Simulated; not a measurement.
# Simulated STM of Pt(100)-(2x1)-Au surface alloy

Aim: Tersoff-Hamann images and vacuum spectra of Pt(100)-(2x1)-Au surface alloy.

Calculated with an electronic-structure code; plane-wave DFT, PBE-D3(BJ), built-in PAW, in the first sound run; inputs show where later runs differ.

### Step 1. Starting point

The cell holds 8 atoms: 7 Pt and 1 Au. Its edges and angles: a = 5.544 Å, b = 2.772 Å, c = 23.180 Å, α = 90.0°, β = 90.0°, γ = 90.0°. Vacuum lies along c.

### Step 2. Relaxation

The structure is relaxed first, because levels and dipoles at a surface follow the positions of the outer atoms.

The input, input.yaml:

```yaml
crystal:
  lattice:
    - [5.5437171645, 0.0, 0.0]
    - [0.0, 2.7718585823, 0.0]
    - [0.0, 0.0, 23.18]
  atoms:
    - { symbol: Pt, position: [0.25, 0.5, 0.3666954271] }
    - { symbol: Pt, position: [0.75, 0.5, 0.3666954271] }
    - { symbol: Pt, position: [0.0, 0.0, 0.4512510785] }
    - { symbol: Pt, position: [0.5, 0.0, 0.4512510785] }
    - { symbol: Pt, position: [0.25, 0.5, 0.5358067299] }
    - { symbol: Pt, position: [0.75, 0.5, 0.5358067299] }
    - { symbol: Pt, position: [0.0, 0.0, 0.6203623814] }
    - { symbol: Au, position: [0.5, 0.0, 0.6333045729] }
kpoints:
  mp_grid: { grid: [5, 10, 1] }
hamiltonian:
  xc: pbe
  dispersion: d3bj
scf:
  occupations: { method: fermi_dirac, width: 0.1 }
  convergence: { dr2_threshold: 1.0e-08 }
efield:
  axis: 3
  dipole_correction: true
  ramp_position: 0.97
  ramp_width: 0.06
relax:
  f_tol: 0.015
  max_steps: 90
  constraints: [{ sites: [0, 1, 2, 3] }]
output:
  write_potential: true
  write_density: true
  volumetric_format: npy
```

Run with:

```sh
dft run input.yaml --threads 4 --pin off --max-ram 6144MiB --backend cpu --events-out ev --progress --plain --runs-dir out
```

Numbers of over 12 decimals in the logs are rounded to 6 here.

Output:

```text
Engine: dft, aarch64-unknown-linux-gnu
Pseudopotentials: kind: paw
Pseudopotential: Pt, paw, valence charge 18, recommended cutoff 420 eV (normal), Pt.paw
Pseudopotential: Au, paw, valence charge 19, recommended cutoff 420 eV (normal), Au.paw
Functional definition: PBE
  parameter kappa = 0.804
  parameter beta = 0.066725
  exchange = pbe_x(kappa = kappa, mu = beta*pi^2/3)
  correlation = pbe_c(beta = beta)
Crystal: 8 atoms, lattice volume = 356.193 Å³
Basis set: ecut = 420 eV, 6983 PW (Γ), exchange–correlation on 80×40×320 points (8 copies of the dense FFT grid, shifted against one another)
Bands: 87, of which v1, the nominal top of the filled ones, is band 73 counted from 1 (72 counted from 0)
Symmetry: 4 space group operations
Space group: Pmm2 (ITA 25), of the structure as read, at distance tolerance 7.1e-5 Å
k-points: 18 of 50
Non-local potential: Pt, projectors of the file, l = 0: 3, l = 1: 2, l = 2: 2, l = 3: 1
Non-local potential: Au, projectors of the file, l = 0: 3, l = 1: 2, l = 2: 2, l = 3: 1
PAW form: soft (Blöchl's): semilocal exchange-correlation on the pseudo side does not see the compensation charge
PAW one-centre angular grid: Pt, 590 points (default); XC on 64 Gauss nodes
PAW one-centre angular grid: Au, 590 points (default); XC on 64 Gauss nodes
Initial density: superposition of atomic densities (neutral atoms: chi_scale 0, normalization atom), corrected by the library's trained network
Initial wavefunctions: pseudopotential atomic-orbital guess
Functional: x = pbe(κ = 0.804, μ = 0.219515), c = pbe(β = 0.066725)
SCF iter   1: F=—  HF=-100811.793260 eV  |F-HF|=—  |Δ(HF+E_count)|=         —  Δρ=7.73e-3  dr2=1.49e0  ethr=1.77e-3  p=0.017 e·Å  D=8.45e-3 V/Å  ΔV_dip=-0.20 eV  dr2_dipole=3.31e-2  V_vac-E_F(+/−)=5.00/5.20 eV  ⟨swp⟩=8.0  Hψ=6778  notcnv=0  defer=22
efield: sawtooth ramp at fractional position 0.9700 (set: `efield.ramp_position`, or a place that a band, a saddle search or an elastic batch's reference lends), width 0.0600; the density the first Hamiltonian is built on has a dipole p = 0.017 e·Å; the dipole correction subtracts the counter field D = 8.45e-3 V/Å, which shifts the + side's vacuum level by -0.20 eV against the − side's; the planar-averaged density in the ramp window peaks in size at 6.2e-6 e/Å³
preconditioner: auto → LDOS  [metal: Δε(μ)=0.018 eV  Ē_g=7.206 eV  σ=0.100 eV  W_gap=0.04  n_scr=66 (ndim 8)  ℏωp=17.7 eV  f_vac=0.589  D(μ)=13.20/eV (n_scr^D=100)  β→1.0]
SCF iter   2: F=—  HF=-100811.747732 eV  |F-HF|=—  |Δ(HF+E_count)|=   4.55e-2  Δρ=5.10e-3  dr2=1.37e-1  ethr=1.03e-3  p=0.015 e·Å  D=7.79e-3 V/Å  ΔV_dip=-0.18 eV  dr2_dipole=4.00e-4  V_vac-E_F(+/−)=5.51/5.69 eV  ⟨swp⟩=2.3  Hψ=1984  notcnv=0  defer=62
SCF iter   3: F=—  HF=-100811.732783 eV  |F-HF|=—  |Δ(HF+E_count)|=   1.49e-2  Δρ=1.74e-3  dr2=9.77e-2  ethr=9.42e-5  p=0.012 e·Å  D=6.02e-3 V/Å  ΔV_dip=-0.14 eV  dr2_dipole=1.12e-3  V_vac-E_F(+/−)=5.41/5.55 eV  ⟨swp⟩=2.1  Hψ=2519  notcnv=0  defer=62
SCF iter   4: F=—  HF=-100811.728040 eV  |F-HF|=—  |Δ(HF+E_count)|=   4.74e-3  Δρ=7.67e-4  dr2=9.29e-3  ethr=6.74e-5  p=0.012 e·Å  D=6.22e-3 V/Å  ΔV_dip=-0.14 eV  dr2_dipole=1.69e-3  V_vac-E_F(+/−)=5.49/5.64 eV  ⟨swp⟩=1.9  Hψ=1680  notcnv=0  defer=62
SCF iter   5: F=—  HF=-100811.728506 eV  |F-HF|=—  |Δ(HF+E_count)|=   4.66e-4  Δρ=3.28e-4  dr2=1.07e-3  ethr=6.41e-6  p=0.013 e·Å  D=6.41e-3 V/Å  ΔV_dip=-0.15 eV  dr2_dipole=2.24e-4  V_vac-E_F(+/−)=5.48/5.63 eV  ⟨swp⟩=2.0  Hψ=2195  notcnv=0  defer=62
SCF iter   6: F=—  HF=-100811.728500 eV  |F-HF|=—  |Δ(HF+E_count)|=   5.95e-6  Δρ=1.25e-4  dr2=1.41e-4  ethr=7.38e-7  p=0.013 e·Å  D=6.58e-3 V/Å  ΔV_dip=-0.15 eV  dr2_dipole=1.10e-5  V_vac-E_F(+/−)=5.48/5.63 eV  ⟨swp⟩=2.0  Hψ=2286  notcnv=0  defer=62
SCF iter   7: F=—  HF=-100811.728469 eV  |F-HF|=—  |Δ(HF+E_count)|=   3.10e-5  Δρ=7.06e-5  dr2=4.00e-5  ethr=9.72e-8  p=0.013 e·Å  D=6.56e-3 V/Å  ΔV_dip=-0.15 eV  dr2_dipole=2.97e-7  V_vac-E_F(+/−)=5.48/5.63 eV  ⟨swp⟩=2.1  Hψ=2220  notcnv=0  defer=62
SCF iter   8: F=—  HF=-100811.728498 eV  |F-HF|=—  |Δ(HF+E_count)|=   2.88e-5  Δρ=3.75e-5  dr2=1.41e-5  ethr=2.76e-8  p=0.013 e·Å  D=6.58e-3 V/Å  ΔV_dip=-0.15 eV  dr2_dipole=3.50e-7  V_vac-E_F(+/−)=5.48/5.63 eV  ⟨swp⟩=2.2  Hψ=2093  notcnv=0  defer=62
SCF iter   9: F=—  HF=-100811.728487 eV  |F-HF|=—  |Δ(HF+E_count)|=   1.06e-5  Δρ=1.97e-5  dr2=3.34e-6  ethr=9.72e-9  p=0.013 e·Å  D=6.57e-3 V/Å  ΔV_dip=-0.15 eV  dr2_dipole=1.33e-7  V_vac-E_F(+/−)=5.48/5.63 eV  ⟨swp⟩=2.3  Hψ=2016  notcnv=0  defer=62
SCF iter  10: F=—  HF=-100811.728135 eV  |F-HF|=—  |Δ(HF+E_count)|=   3.52e-4  Δρ=6.18e-6  dr2=4.19e-7  ethr=2.30e-9  p=0.013 e·Å  D=6.56e-3 V/Å  ΔV_dip=-0.15 eV  dr2_dipole=7.67e-9  V_vac-E_F(+/−)=5.48/5.63 eV  ⟨swp⟩=2.1  Hψ=2201  notcnv=0  defer=61
SCF iter  11: F=—  HF=-100811.728135 eV  |F-HF|=—  |Δ(HF+E_count)|=   4.08e-7  Δρ=2.22e-6  dr2=2.85e-8  ethr=2.89e-10  p=0.013 e·Å  D=6.56e-3 V/Å  ΔV_dip=-0.15 eV  dr2_dipole=5.02e-12  V_vac-E_F(+/−)=5.48/5.63 eV  ⟨swp⟩=2.0  Hψ=2223  notcnv=0  defer=61
SCF iter  12: F=-100811.728136 eV  HF=-100811.728135 eV  |F-HF|=2.85e-8  |Δ(HF+E_count)|=   2.15e-7  Δρ=8.01e-7  dr2=5.22e-9  ethr=6.90e-12  p=0.013 e·Å  D=6.56e-3 V/Å  ΔV_dip=-0.15 eV  dr2_dipole=2.74e-10  V_vac-E_F(+/−)=5.48/5.63 eV  ⟨swp⟩=10.0  Hψ=11070  notcnv=0
SCF 1 converged in 12 iterations: F = -100811.728136 eV  dr2 = 5.22e-9
  greatest PAW one-centre occupation: 1.000 electrons in one spin orbital (limit 2), on the Au atom at site 7 (counted from 0), in its partial waves of l = 0
relax step   1: F+E_penalty+E_count = -100811.72813551 eV  Δ(F+E_penalty+E_count) = +0.000e0 eV  max|allowed force component| = 3.824e-1 eV/Å  Δτ_max = 0.0000 Å  (12 SCF iters, accepted)
Initial density: handed on by an earlier stage of this run
Initial wavefunctions: those handed on with the density
iter 1 solved again at ethr=5.33e-4 eV; its pass at ethr=3.10e-3 eV (dr2=7.73e-1 eV) is discarded
SCF iter   1: F=—  HF=-100811.713146 eV  |F-HF|=—  |Δ(HF+E_count)|=         —  Δρ=6.76e-3  dr2=6.77e-1  ethr=5.33e-4  p=0.013 e·Å  D=6.56e-3 V/Å  ΔV_dip=-0.15 eV  dr2_dipole=1.79e-1  V_vac-E_F(+/−)=5.46/5.62 eV  ⟨swp⟩=1.6  Hψ=5643  notcnv=0  defer=54
[...]
SCF iter  10: F=—  HF=-100811.758477 eV  |F-HF|=—  |Δ(HF+E_count)|=   2.39e-7  Δρ=2.31e-6  dr2=4.68e-8  ethr=2.09e-10  p=0.015 e·Å  D=7.72e-3 V/Å  ΔV_dip=-0.18 eV  dr2_dipole=1.45e-10  V_vac-E_F(+/−)=5.45/5.63 eV  ⟨swp⟩=2.2  Hψ=2090  notcnv=0  defer=60
SCF iter  11: F=-100811.758477 eV  HF=-100811.758477 eV  |F-HF|=1.70e-8  |Δ(HF+E_count)|=   8.83e-8  Δρ=7.62e-7  dr2=6.04e-9  ethr=6.90e-12  p=0.015 e·Å  D=7.72e-3 V/Å  ΔV_dip=-0.18 eV  dr2_dipole=4.04e-10  V_vac-E_F(+/−)=5.45/5.63 eV  ⟨swp⟩=10.1  Hψ=11024  notcnv=0
SCF 3 converged in 11 iterations: F = -100811.758477 eV  dr2 = 6.04e-9
relax step   3: F+E_penalty+E_count = -100811.75847696 eV  Δ(F+E_penalty+E_count) = -3.034e-2 eV  max|allowed force component| = 7.977e-2 eV/Å  Δτ_max = 0.0926 Å  (11 SCF iters, accepted)
SCF iter   1: F=—  HF=-100811.759946 eV  |F-HF|=—  |Δ(HF+E_count)|=         —  Δρ=5.89e-4  dr2=1.32e-3  ethr=2.28e-5  p=0.015 e·Å  D=7.72e-3 V/Å  ΔV_dip=-0.18 eV  dr2_dipole=3.01e-5  V_vac-E_F(+/−)=5.45/5.63 eV  ⟨swp⟩=2.4  Hψ=2910  notcnv=0  defer=65
efield: sawtooth ramp at fractional position 0.9700 (set: `efield.ramp_position`, or a place that a band, a saddle search or an elastic batch's reference lends), width 0.0600; the density the first Hamiltonian is built on has a dipole p = 0.015 e·Å; the dipole correction subtracts the counter field D = 7.72e-3 V/Å, which shifts the + side's vacuum level by -0.18 eV against the − side's; the planar-averaged density in the ramp window peaks in size at 3.6e-6 e/Å³
preconditioner: auto → LDOS  [metal: Δε(μ)=0.011 eV  Ē_g=7.371 eV  σ=0.100 eV  W_gap=0.03  n_scr=66 (ndim 8)  ℏωp=17.7 eV  f_vac=0.593  D(μ)=13.46/eV (n_scr^D=108)  β→1.0]
SCF iter   2: F=—  HF=-100811.759787 eV  |F-HF|=—  |Δ(HF+E_count)|=   1.59e-4  Δρ=3.13e-4  dr2=6.74e-4  ethr=9.12e-7  p=0.016 e·Å  D=7.98e-3 V/Å  ΔV_dip=-0.18 eV  dr2_dipole=6.26e-6  V_vac-E_F(+/−)=5.45/5.63 eV  ⟨swp⟩=3.0  Hψ=3467  notcnv=0  defer=64
SCF iter   3: F=—  HF=-100811.759620 eV  |F-HF|=—  |Δ(HF+E_count)|=   1.67e-4  Δρ=1.00e-4  dr2=8.52e-5  ethr=4.65e-7  p=0.015 e·Å  D=7.57e-3 V/Å  ΔV_dip=-0.18 eV  dr2_dipole=1.20e-6  V_vac-E_F(+/−)=5.45/5.63 eV  ⟨swp⟩=2.0  Hψ=2656  notcnv=0  defer=64
SCF iter   4: F=—  HF=-100811.759626 eV  |F-HF|=—  |Δ(HF+E_count)|=   5.59e-6  Δρ=4.28e-5  dr2=1.43e-5  ethr=5.88e-8  p=0.015 e·Å  D=7.62e-3 V/Å  ΔV_dip=-0.18 eV  dr2_dipole=7.43e-8  V_vac-E_F(+/−)=5.45/5.63 eV  ⟨swp⟩=2.6  Hψ=2338  notcnv=0  defer=64
SCF iter   5: F=—  HF=-100811.759624 eV  |F-HF|=—  |Δ(HF+E_count)|=   2.01e-6  Δρ=1.51e-5  dr2=1.31e-6  ethr=9.84e-9  p=0.015 e·Å  D=7.60e-3 V/Å  ΔV_dip=-0.18 eV  dr2_dipole=4.84e-9  V_vac-E_F(+/−)=5.45/5.63 eV  ⟨swp⟩=2.2  Hψ=2347  notcnv=0  defer=64
SCF iter   6: F=—  HF=-100811.759259 eV  |F-HF|=—  |Δ(HF+E_count)|=   3.65e-4  Δρ=5.46e-6  dr2=2.53e-7  ethr=9.06e-10  p=0.015 e·Å  D=7.60e-3 V/Å  ΔV_dip=-0.18 eV  dr2_dipole=3.13e-11  V_vac-E_F(+/−)=5.45/5.63 eV  ⟨swp⟩=2.2  Hψ=2274  notcnv=0  defer=64
SCF iter   7: F=—  HF=-100811.759259 eV  |F-HF|=—  |Δ(HF+E_count)|=   1.75e-7  Δρ=2.70e-6  dr2=6.01e-8  ethr=1.75e-10  p=0.015 e·Å  D=7.60e-3 V/Å  ΔV_dip=-0.18 eV  dr2_dipole=1.69e-10  V_vac-E_F(+/−)=5.45/5.63 eV  ⟨swp⟩=2.0  Hψ=2209  notcnv=0  defer=64
SCF iter   8: F=—  HF=-100811.759259 eV  |F-HF|=—  |Δ(HF+E_count)|=   4.50e-8  Δρ=1.50e-6  dr2=2.54e-8  ethr=4.14e-11  p=0.015 e·Å  D=7.60e-3 V/Å  ΔV_dip=-0.18 eV  dr2_dipole=2.00e-10  V_vac-E_F(+/−)=5.45/5.63 eV  ⟨swp⟩=2.0  Hψ=2152  notcnv=0  defer=64
SCF iter   9: F=-100811.759259 eV  HF=-100811.759259 eV  |F-HF|=1.14e-8  |Δ(HF+E_count)|=   2.36e-8  Δρ=6.40e-7  dr2=3.04e-9  ethr=6.90e-12  p=0.015 e·Å  D=7.60e-3 V/Å  ΔV_dip=-0.18 eV  dr2_dipole=8.40e-11  V_vac-E_F(+/−)=5.45/5.63 eV  ⟨swp⟩=8.2  Hψ=10557  notcnv=0
SCF 4 converged in 9 iterations: F = -100811.759259 eV  dr2 = 3.04e-9
relax step   4: F+E_penalty+E_count = -100811.75925927 eV  Δ(F+E_penalty+E_count) = -7.823e-4 eV  max|allowed force component| = 1.479e-2 eV/Å  Δτ_max = 0.0169 Å  (9 SCF iters, accepted)
NSCF: frozen V_eff on 18 k-points
the band table was solved once a step of the walk had ended and its energy, with any forces and stress, was formed, with the checks that follow a solve (8361 applications of the Hamiltonian). They found nothing against the state; the energy, forces and stress were not computed again (output.eigenvalues in the input reference)
WARN: The output density's exchange-correlation potential varies sharply where the density is thin. Do not read a vacuum level from v_tot or v_xc, or from such a field of the output density. On a cell that repeats whose density bears no net charge and no dipole along the vacuum's axis use v_es (v_loc + v_h of the components); under efield.dipole_correction with no amplitude use v_es + v_field, which holds any externa [...]
SCF converged after 9 iterations
Free energy (F): -100811.759259 eV
Harris-Foulkes:  -100811.759259 eV  (|F-HF|=1.14e-8)
Internal energy: -100811.335307 eV  (E = F + TS)
E sigma→0 (E₀):  -100811.547283 eV
Entropy (-TS):   -0.423953 eV (-52.994 meV/atom)
Fermi energy:    4.235336 eV
Dipole field:    D = 0.007590 V/Å  (p = 0.014941 e·Å, saw-weighted, corrected)
Work function:   Φ+ = 5.4541 eV   Φ− = 5.6301 eV
Levels:          The Fermi level and band energies are counted from a zero that moves with the ramp; work functions are not
--- Per-component energies (eV) ---
  E_band       = -3769.532580
  E_kinetic    = 5064.202716
  E_local      = -221685.411808  (includes V_loc(G=0)·N_el)
  E_nonlocal   = 1476.429502
  E_hartree    = 108072.859904
  E_xc         = -2055.268539
  E_vxc        = -2387.708744  (∫ρ·V_xc dr)
  E_paw        = -75885.867751  (= ΣΔE_a)
  E_vpaw       = -2382.876424  (= ΣTr[D̂ρ^β])
  E_aug_tail   = 0.002831  (compensation charges beyond the density's cutoff)
  E_efield     = 0.000057  (sawtooth field / dipole correction)
  E_vefield    = 0.111163  (∫n·V_field dr)
  E_ewald      = 84206.047162
  E_disp       = -4.329381  (pairwise vdW)
  E_smearing   = -0.423953  (= −TS)
  E_closure    = 0.000000  (closes the sum)
  Σ components = -100811.759259   (vs F -100811.759259, Δ=0.00e0)
--- Forces (eV/Å), atoms counted from 1 ---
  atom   1  Pt    -0.00506055     0.00000000     0.08574261
  atom   2  Pt     0.00506055     0.00000000     0.08574261
  atom   3  Pt     0.00000000     0.00000000    -0.24392948
  atom   4  Pt     0.00000000     0.00000000     0.05891576
  atom   5  Pt    -0.00248299     0.00000000    -0.00011691
  atom   6  Pt     0.00248299     0.00000000    -0.00011691
  atom   7  Pt     0.00000000     0.00000000     0.01478979
  atom   8  Au     0.00000000     0.00000000    -0.00102856
  max |Σ_I F_I| component: 1.11e-6 eV/Å
--- Band table (eV; the first three rows and the last of 18) ---
  k-point 0: bands = [... 69 lower, 3.9155, 3.9952, 4.2272, 4.3189, 4.3288, 4.3739, 4.4800, 5.0657, ... 10 higher]
  k-point 1: bands = [... 69 lower, 3.7230, 3.7520, 3.9128, 4.0773, 4.1737, 4.4741, 5.0522, 5.9296, ... 10 higher]
  k-point 2: bands = [... 69 lower, 3.6484, 3.8803, 4.0838, 4.1002, 4.3084, 4.4737, 6.1246, 6.5020, ... 10 higher]
  k-point 17: bands = [... 69 lower, 4.2622, 4.3057, 4.4436, 6.4193, 6.6755, 6.9483, 7.0927, 7.3336, ... 10 higher]
--- Relaxed structure (4 steps of the walk, 3 accepted, 0 SCFs on fresh bases) ---
  F+E_penalty+E_count = -100811.75925927 eV   max|allowed force component| = 1.479e-2 eV/Å
  atoms:
    - { symbol: Pt, position: [0.250000, 0.500000, 0.366695] }
    - { symbol: Pt, position: [0.75, 0.500000, 0.366695] }
    - { symbol: Pt, position: [0.0, 0.0, 0.451251] }
    - { symbol: Pt, position: [0.500000, 0.0, 0.451251] }
    - { symbol: Pt, position: [0.253530, 0.500000, 0.536412] }
    - { symbol: Pt, position: [0.746470, 0.500000, 0.536412] }
    - { symbol: Pt, position: [0.0, 0.0, 0.618953] }
    - { symbol: Au, position: [0.500000, 0.0, 0.630039] }
```

Wall time 65 s (4 threads of Arm Neoverse V1, shared host); peak memory 1.1 GiB.

The steps of the relaxation:

| step | energy less that of the first step (eV) | largest force component (eV/Å) |
| --- | --- | --- |
| 1 | 0.0000 | 0.3824 |
| 2 | 0.0489 | 0.9008 |
| 3 | -0.0303 | 0.0798 |
| 4 | -0.0311 | 0.0148 |

Relaxation step 2 was tried and not accepted.

Forces are held to the 4 operations that the run works with; a distortion that breaks them can't arise in this run.

The atoms that moved most (Å):

| atom | dx | dy | dz | length |
| --- | --- | --- | --- | --- |
| Au8 | 0.000 | 0.000 | -0.076 | 0.076 |
| Pt7 | 0.000 | 0.000 | -0.033 | 0.033 |
| Pt5 | 0.020 | 0.000 | 0.014 | 0.024 |
| Pt6 | -0.020 | 0.000 | 0.014 | 0.024 |

Final coordinates:

```cif
data_structure
_symmetry_space_group_name_H-M 'P 1'
_symmetry_Int_Tables_number 1
_cell_length_a 5.5437
_cell_length_b 2.7719
_cell_length_c 23.1800
_cell_angle_alpha 90.000
_cell_angle_beta 90.000
_cell_angle_gamma 90.000
_cell_volume 356.19
loop_
_atom_site_label
_atom_site_type_symbol
_atom_site_fract_x
_atom_site_fract_y
_atom_site_fract_z
_atom_site_occupancy
Pt1 Pt 0.25000 0.50000 0.36670 1
Pt2 Pt 0.75000 0.50000 0.36670 1
Pt3 Pt 0.00000 0.00000 0.45125 1
Pt4 Pt 0.50000 0.00000 0.45125 1
Pt5 Pt 0.25353 0.50000 0.53641 1
Pt6 Pt 0.74647 0.50000 0.53641 1
Pt7 Pt 0.00000 0.00000 0.61895 1
Au8 Au 0.50000 0.00000 0.63004 1
```

Numbers from this step:

```yaml
energy_at_zero_smearing: -100811.5473 eV
work_function_upper_face: 5.454 eV
work_function_lower_face: 5.630 eV
dipole_along_the_normal: 0.01494 e·Å
step_between_the_vacuum_levels: -0.1759 eV
```

The relaxation took 4 steps and lowered the energy by 0.031 eV; the largest force on the free atoms ends at 0.015 eV/Å.

The work function of the upper face is 5.45 eV.

(Continued in part 2 of 4.)

[Logs are printed without paths, hosts, clocks, repeated set-up lines and the standing remarks that a program may print on its own settings, such as how far it seeks lower states.]

[Hosts, paths, dates, database ids (printed as entryN), source tags and the programs' standing remarks are cut or masked in the printed files.]
